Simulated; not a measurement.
# Ta2Al in the C11b ordering: electron–phonon coupling and resistivity, part 2 of 2

Each step names its level of theory.

So far, coupling constant λ: step 6 (resistivity: q 2×2×2, k 6×6×6, scattering 8×8×8) 0.691; step 7 (k-mesh 8×8×8, scattering mesh 12×12×12) 0.621. Also log mean phonon energy ħω_log (meV): step 6 12; step 7 12.7.

The structure was built from a prototype and need not be the compound's stable phase.

### 10. Coupling and resistivity: D3(BJ) dispersion, cutoff 350 eV

A dispersion correction changes the cell and the soft modes.

The input, input.yaml:

```yaml
crystal:
  lattice:
    - [3.3739565842, 0.0, 0.0]
    - [0.0, 3.3739565842, 0.0]
    - [1.6869782921, 1.6869782921, 4.344072744]
  atoms:
    - { symbol: Al, position: [0.0, 0.0, 0.0] }
    - { symbol: Ta, position: [0.6670598126, 0.6670598126, 0.6658803748] }
    - { symbol: Ta, position: [0.3329401874, 0.3329401874, 0.3341196252] }
kpoints:
  mp_grid: { grid: [6, 6, 6] }
hamiltonian:
  xc: pbesol
  dispersion: d3bj
scf:
  occupations: { method: methfessel_paxton, width: 0.2 }
output:
  eigenvalues: true
basis:
  ecutwfc: 350.0
phonons:
  method: dfpt
  qmesh: [2, 2, 2]
  temperatures: { t_max: 1000, t_step: 50 }
  qpath:
    path:
      - [[0.0, 0.0, 0.0], [0.5, 0.5, 0.5], [0.5, 0.5, 0.75], [0.5, 0.0, 0.5], [0.0, 0.0, 0.0], [0.0, 0.0, 0.5], [0.42459593, 0.0, 0.71229796]]
      - [[0.57540407, 0.0, 0.28770204], [0.0, 0.0, 0.0]]
      - [[0.5, 0.5, 0.5], [0.57540407, 0.42459593, 0.5]]
      - [[0.42459593, 0.42459593, 0.92459593], [0.0, 0.0, 0.5]]
    npoints: 10
  electrical_resistivity:
    mesh: [8, 8, 8]
    temperatures: [20.0, 50.0, 77.0, 100.0, 150.0, 200.0, 300.0, 400.0, 600.0, 800.0]
  electron_occupations: "off"
```

Command:

```console
> dft run input.yaml --threads 4 --pin off --max-ram 8192MiB --backend cpu --events-out ev --progress --plain --runs-dir out
```

The job ended after 47 s (4 threads of Arm Neoverse V1, shared host; peak memory 0.63 GiB; 2.9 min of CPU time).

This step gave:

* zero point energy: 0.1034 eV/cell
* highest frequency, solved or plainly interpolated: 329.4 cm⁻¹
* Debye temperature (second moment): 385 K
* resistivity at 300 K: 37.79 μΩ cm, mean of the axes
* coupling constant λ: 0.64
* density of states at the Fermi level: 1.407 states/eV a spin and cell
* log mean phonon energy ħω_log: 12.74 meV
* transport coupling constant λ_tr: 0.6832, 0.6832, 0.6806 (xx, yy, zz)
* Drude plasma energy: 4.387, 4.387, 4.89 eV (xx, yy, zz)
* resistivity times mean free path: 10.92, 10.92, 8.003 × 10⁻¹⁶ Ω m² (xx, yy, zz)
* second-moment phonon energy ħω₂: 16.37 meV, from the broadened α²F curve

The Eliashberg function α²F has structure finer than the step of the table below, so its rows give means over 1 meV, whole bins alone (the curve runs from 0.16 to 40.7 meV). Peaks (meV: height): α²F 11.0: 0.325, 13.6: 0.411, 17.1: 0.540, 18.3: 0.403, 37.8: 0.555; α²F tr 11.0: 0.347, 13.9: 0.498, 16.8: 0.645, 19.6: 0.504, 37.8: 0.534.

Table of Eliashberg function α²F by phonon energy; means over each step:

```csv
phonon energy (meV),α²F,α²F tr
1,3.2e-6,3.2e-6
2,1.8e-4,1.2e-4
3,0.00141,8.5e-4
4,0.0134,0.00843
5,0.0369,0.0250
6,0.0798,0.0578
7,0.111,0.0855
8,0.137,0.114
9,0.156,0.143
10,0.234,0.233
11,0.280,0.296
12,0.153,0.165
13,0.254,0.297
14,0.293,0.362
15,0.256,0.321
16,0.355,0.442
17,0.472,0.545
18,0.368,0.409
19,0.357,0.429
20,0.267,0.357
21,0.0652,0.0844
22,0.0112,0.0121
23,3.1e-4,1.9e-4
24,0,0
25,0,0
26,0,0
27,0,0
28,0,0
29,0,0
30,0,0
31,0,0
32,0,0
33,0,0
34,0,0
35,0,0
36,0,0
37,0.222,0.195
38,0.376,0.370
39,0.0139,0.0131
40,0.0720,0.0954
```

Resistivity, by row:

```csv
T (K),ρ_xx (μΩ cm),ρ_yy,ρ_zz,"ρ by Ziman's lowest order, mean","ρ by relaxation times, mean",within 2 % of the coarser mesh
20,0.1173,0.1173,0.127,0.2035,0.1493,no
50,2.568,2.568,2.32,2.997,2.67,no
77,6.585,6.585,5.603,6.869,6.55,no
100,10.23,10.23,8.532,10.3,10.04,no
150,17.99,17.99,14.76,17.67,17.47,no
200,25.53,25.53,20.79,24.9,24.69,no
300,40.36,40.36,32.66,39.22,38.9,no
400,55.21,55.21,44.55,53.67,53.13,no
600,85.02,85.02,68.38,82.85,81.63,no
800,114.2,114.2,91.54,111.7,109.4,no
```

By its own test the run is not converged in the mesh. λ = 0.64 and 37.8 μΩ cm at 300 K, against 0.691 and 43 in the run with q 2×2×2, k 6×6×6, scattering 8×8×8 (-7.4 % and -12.1 %). The run's own test puts 65 % between its two finest meshes on the component of the resistivity at 300 K that moves most, more than that change; on the next coarser mesh the mean ρ changes by -18.5 % between the two runs, against -12.1 % on the finest. By the run's own test λ moves by 38 % between its two finest scattering meshes. A setting like this serves as a test and not for results.

### 11. Resistivity: finite displacements, step 0.01 Å

Finite displacements in a supercell are the other road to force constants and couplings; here with the base functional.

This step: DFT PBEsol, scalar-relativistic, plane waves, PAW.

The input, input.yaml:

```yaml
crystal:
  lattice:
    - [3.4090784622, 0.0, 0.0]
    - [0.0, 3.4090784622, 0.0]
    - [1.7045392311, 1.7045392311, 4.3955329149]
  atoms:
    - { symbol: Al, position: [0.0, 0.0, 0.0] }
    - { symbol: Ta, position: [0.6680069301, 0.6680069301, 0.6639861398] }
    - { symbol: Ta, position: [0.3319930699, 0.3319930699, 0.3360138602] }
kpoints:
  mp_grid: { grid: [6, 6, 6] }
hamiltonian:
  xc: pbesol
scf:
  occupations: { method: methfessel_paxton, width: 0.2 }
output:
  eigenvalues: true
phonons:
  method: fd
  supercell: [2, 2, 2]
  temperatures: { t_max: 1000, t_step: 50 }
  qpath:
    path:
      - [[0.0, 0.0, 0.0], [0.5, 0.5, 0.5], [0.5, 0.5, 0.75], [0.5, 0.0, 0.5], [0.0, 0.0, 0.0], [0.0, 0.0, 0.5], [0.42480985, 0.0, 0.71240493]]
      - [[0.57519015, 0.0, 0.28759507], [0.0, 0.0, 0.0]]
      - [[0.5, 0.5, 0.5], [0.57519015, 0.42480985, 0.5]]
      - [[0.42480985, 0.42480985, 0.92480985], [0.0, 0.0, 0.5]]
    npoints: 10
  electrical_resistivity:
    mesh: [8, 8, 8]
    temperatures: [20.0, 50.0, 77.0, 100.0, 150.0, 200.0, 300.0, 400.0, 600.0, 800.0]
  electron_occupations: "off"
  amplitude: 0.01
```

Run time: 72 s. Hardware: 4 threads; peak memory 1.6 GiB.

This step gave:

```yaml
volume_per_atom: 17.03 Å³
zero_point_energy: 0.09803 eV/cell
highest_frequency_solved_or_plainly_interpolated: 313.2 cm⁻¹
debye_temperature_second_moment: 364 K
resistivity_at_300_k: 43.01 μΩ cm, mean of the axes
coupling_constant_lambda: 0.6915
density_of_states_at_the_fermi_level: 1.483 states/eV a spin and cell
log_mean_phonon_energy_omega_log: 12 meV
transport_coupling_constant_lambda_tr: 0.7207, 0.7207, 0.7382 (xx, yy, zz)
drude_plasma_energy: 4.31, 4.31, 4.629 eV (xx, yy, zz)
resistivity_times_mean_free_path: 10.98, 10.98, 8.697 × 10⁻¹⁶ Ω m² (xx, yy, zz)
second_moment_phonon_energy_omega: 15.72 meV, from the broadened α²F curve
```

Phonon-limited, linearised Boltzmann equation on a 8x8x8 mesh. Resistivity against temperature; values in μΩ cm:

```csv
temperature (K),along x,along z
20,0.153,0.180
50,3,2.98
77,7.45,6.99
100,11.4,10.5
150,20.0,18.1
200,28.3,25.5
300,44.6,39.9
400,60.5,54
600,91.6,81.2
800,122,107
```

By its own test the run is not converged in the mesh. λ = 0.692 and 43.0 μΩ cm at 300 K, against 0.691 and 43 in the run with q 2×2×2, k 6×6×6, scattering 8×8×8 (+0.0 % and +0.0 %). By the run's own test λ moves by 41 % between its two finest scattering meshes.

### 12. Coupling and resistivity: q 3×3×3, k 9×9×9, scattering 12×12×12

The next rung changes the q mesh, which sets the reach of the force constants and couplings; the k mesh of the density and its response; the phonon self-energy between the q points, now taken in.

Edit input.yaml of step 11 so:

```diff
@@ -10,3 +10,3 @@
 kpoints:
-  mp_grid: { grid: [6, 6, 6] }
+  mp_grid: { grid: [9, 9, 9] }
 hamiltonian:
@@ -18,4 +18,4 @@
 phonons:
-  method: fd
-  supercell: [2, 2, 2]
+  method: dfpt
+  qmesh: [3, 3, 3]
   temperatures: { t_max: 1000, t_step: 50 }
@@ -29,5 +29,3 @@
   electrical_resistivity:
-    mesh: [8, 8, 8]
+    mesh: [12, 12, 12]
     temperatures: [20.0, 50.0, 77.0, 100.0, 150.0, 200.0, 300.0, 400.0, 600.0, 800.0]
-  electron_occupations: "off"
-  amplitude: 0.01
```

Run time: 13 min. Hardware: 4 threads; peak memory 4.6 GiB.

This step gave:

```yaml
zero_point_energy: 0.09821 eV/cell
highest_frequency_solved_or_plainly_interpolated: 314.3 cm⁻¹
debye_temperature_second_moment: 365 K
resistivity_at_300_k: 45.12 μΩ cm, mean of the axes
coupling_constant_lambda: 0.6452
density_of_states_at_the_fermi_level: 1.414 states/eV a spin and cell
log_mean_phonon_energy_omega_log: 12.09 meV
transport_coupling_constant_lambda_tr: 0.6689, 0.6689, 0.6607 (xx, yy, zz)
drude_plasma_energy: 4.153, 4.153, 4.287 eV (xx, yy, zz)
resistivity_times_mean_free_path: 11.11, 11.11, 9.559 × 10⁻¹⁶ Ω m² (xx, yy, zz)
```

Some states were left unconverged by the eigensolver. By its own test the run is not converged in the mesh. λ = 0.645 and 45.1 μΩ cm at 300 K, against 0.621 and 43.6 in the run with q 2×2×2, k 8×8×8, scattering 12×12×12 (+3.9 % and +3.6 %). The run's own test puts 12 % between its two finest meshes on the component of the resistivity at 300 K that moves most, more than that change; on the next coarser mesh the mean ρ changes by +4.4 % between the two runs, against +3.6 % on the finest. By the run's own test λ moves by 13 % between its two finest scattering meshes.

### 13. Cost and result by level

Times are for 4 threads of Arm Neoverse V1, shared host. Results by setting:

```
no.                                    run  resistivity at 300 K (μΩ cm, mean of the axes)  coupling constant λ  log mean phonon energy ħω_log (meV)     time  memory (GiB)
  1     q 2×2×2, k 6×6×6, scattering 8×8×8                                              43               0.6914                                   12     55 s          0.75
  2  q 2×2×2, k 8×8×8, scattering 12×12×12                                           43.57               0.6208                                12.65  1.9 min           1.1
  3  q 3×3×3, k 9×9×9, scattering 12×12×12                                           45.12               0.6452                                12.09   13 min           4.6
```

The runs together, line α²F. Eliashberg function α²F, α²F against phonon energy; read off at these points:

| phonon energy (meV) | q 2×2×2, k 6×6×6, scattering 8×8×8 | q 2×2×2, k 8×8×8, scattering 12×12×12 | q 3×3×3, k 9×9×9, scattering 12×12×12 |
| --- | --- | --- | --- |
| 2.0 | 2.2e-4 | 3.3e-4 | 0.00215 |
| 4.0 | 0.0230 | 0.00662 | 0.0132 |
| 6.0 | 0.108 | 0.0893 | 0.0963 |
| 8.0 | 0.163 | 0.138 | 0.131 |
| 10.0 | 0.289 | 0.255 | 0.248 |
| 10.5 | 0.349 | 0.292 | 0.310 |
| 12.0 | 0.190 | 0.159 | 0.172 |
| 13.2 | 0.441 | 0.408 | 0.285 |
| 14.0 | 0.233 | 0.207 | 0.218 |
| 16.0 | 0.521 | 0.362 | 0.286 |
| 17.4 | 0.426 | 0.422 | 0.489 |
| 17.7 | 0.435 | 0.448 | 0.473 |
| 18.0 | 0.358 | 0.355 | 0.391 |
| 20.0 | 0.0724 | 0.0965 | 0.132 |
| 22.0 | 9.8e-5 | 0.00182 | 0 |
| 24.0 | 0 | 0 | 0 |
| 26.0 | 0 | 0 | 0 |
| 28.0 | 0 | 0 | 0 |
| 30.0 | 0 | 0 | 0 |
| 32.0 | 0 | 0 | 0 |
| 34.0 | 0 | 0 | 0 |
| 35.0 | 0.723 | 0.435 | 0.370 |
| 35.6 | 0.511 | 0.525 | 0.739 |
| 36.0 | 0.163 | 0.225 | 0.232 |
| 38.0 | 0.0533 | 0.0587 | 0.0541 |

### 14. The variants together

Series, by row:

```csv
run,change,level of theory,method,q mesh or supercell,k mesh,scattering mesh,smearing,volume (Å³/atom),N(E_F) (states/eV/spin),lambda,omega_log (meV),rho 300 K (μΩ cm),core-minutes,wall (s)
a,-,"PBEsol, scalar-relativistic, PAW",dfpt,2x2x2,6x6x6,8x8x8,methfessel_paxton 0.2,17.03,1.483,0.6914,12,43,3.4,55
b,-,"PBEsol, scalar-relativistic, PAW",dfpt,2x2x2,8x8x8,12x12x12,methfessel_paxton 0.2,17.03,1.413,0.6208,12.65,43.57,7.1,110
w0,"D3(BJ) dispersion, cutoff 350 eV","PBEsol+D3(BJ), scalar-relativistic, PAW",dfpt,2x2x2,6x6x6,8x8x8,methfessel_paxton 0.2,16.48,1.407,0.64,12.74,37.79,2.9,47
w1,"finite displacements, step 0.01 Å","PBEsol, scalar-relativistic, PAW",fd,2x2x2,6x6x6,8x8x8,methfessel_paxton 0.2,17.03,1.483,0.6915,12,43.01,4.6,72
c,-,"PBEsol, scalar-relativistic, PAW",dfpt,3x3x3,9x9x9,12x12x12,methfessel_paxton 0.2,17.03,1.414,0.6452,12.09,45.12,50,770
```

### 15. Results

| Item | Value |
| --- | --- |
| run | PBEsol, q 3×3×3, k 9×9×9, scattering 12×12×12 |
| coupling constant λ | 0.645 |
| log mean phonon energy ħω_log | 12.1 meV |
| states at the Fermi level | 1.41 states/eV/spin/cell |
| resistivity at 300 K | 46.1, 46.1, 43.2 μΩ cm (xx, yy, zz) |
| Drude plasma energy | 4.15, 4.15, 4.29 eV (xx, yy, zz) |
| resistivity times mean free path | 11.1, 11.1, 9.56 × 10⁻¹⁶ Ω m² (xx, yy, zz) |
| change between its two finest scattering meshes | λ 13 %, resistivity at 300 K 12 % |
| time of that run | 13 min |

On the last rung that gave a resistivity at the base settings (q 3×3×3, k 9×9×9, scattering 12×12×12), Ta2Al in the C11b ordering has λ = 0.65 and a phonon-limited resistivity of 45.1 μΩ cm at 300 K. Across the runs of step 13 the resistivity at 300 K runs from 43 μΩ cm, mean of the axes (q 2×2×2, k 6×6×6, scattering 8×8×8) to 45.1 μΩ cm, mean of the axes (q 3×3×3, k 9×9×9, scattering 12×12×12), while the wall time spans a factor of 14. The coupling is moderate (λ = 0.65), so phonons raise the electrons' mass at the Fermi surface by about 65 %, if this value holds on finer meshes. At 800 K the mean free path from ρℓ/ρ falls to about 0.83 nm in the direction where it is shortest, a few atomic spacings, where real metals begin to saturate below the Boltzmann values. By the run's own test λ moves by 13 % between the two scattering meshes. Values of ρ(T) under 50 K rest on the softest modes, mostly interpolated ones, and are the least sure of the table. The high-temperature form ρ = 2π k_B T λ_tr/(ħ ε₀ ω_p²) gives 46.8 μΩ cm along x at 300 K, against 46.1 from the Boltzmann equation. The three lowest branches give 64 % of λ. By the run's own test, which takes the component that moves most, the resistivity at 300 K moves by 12 % between its two finest scattering meshes, so it is not converged. In the run quoted no mode is imaginary at the wavevectors of the 3×3×3 mesh; wavevectors off that mesh are interpolated. On the same meshes, finite displacements, step 0.01 Å moves λ from 0.691 to 0.692 and the resistivity at 300 K from 43 to 43.0 μΩ cm. Only scattering by harmonic phonons counts; impurities, grain boundaries and thermal expansion are left out. Spin–orbit coupling, left out here, matters for Ta. With a dispersion correction, this version's phonons hold the C6 weights fixed as the atoms move. The structure was built by hand as an ordered model, and its stability against other phases was not tested.

[Logs are printed without paths, hosts, clocks, repeated set-up lines and the standing remarks that a program may print on its own settings, such as how far it seeks lower states.]

[Hosts, paths, dates, database ids (printed as entryN), source tags and the programs' standing remarks are cut or masked in the printed files.]
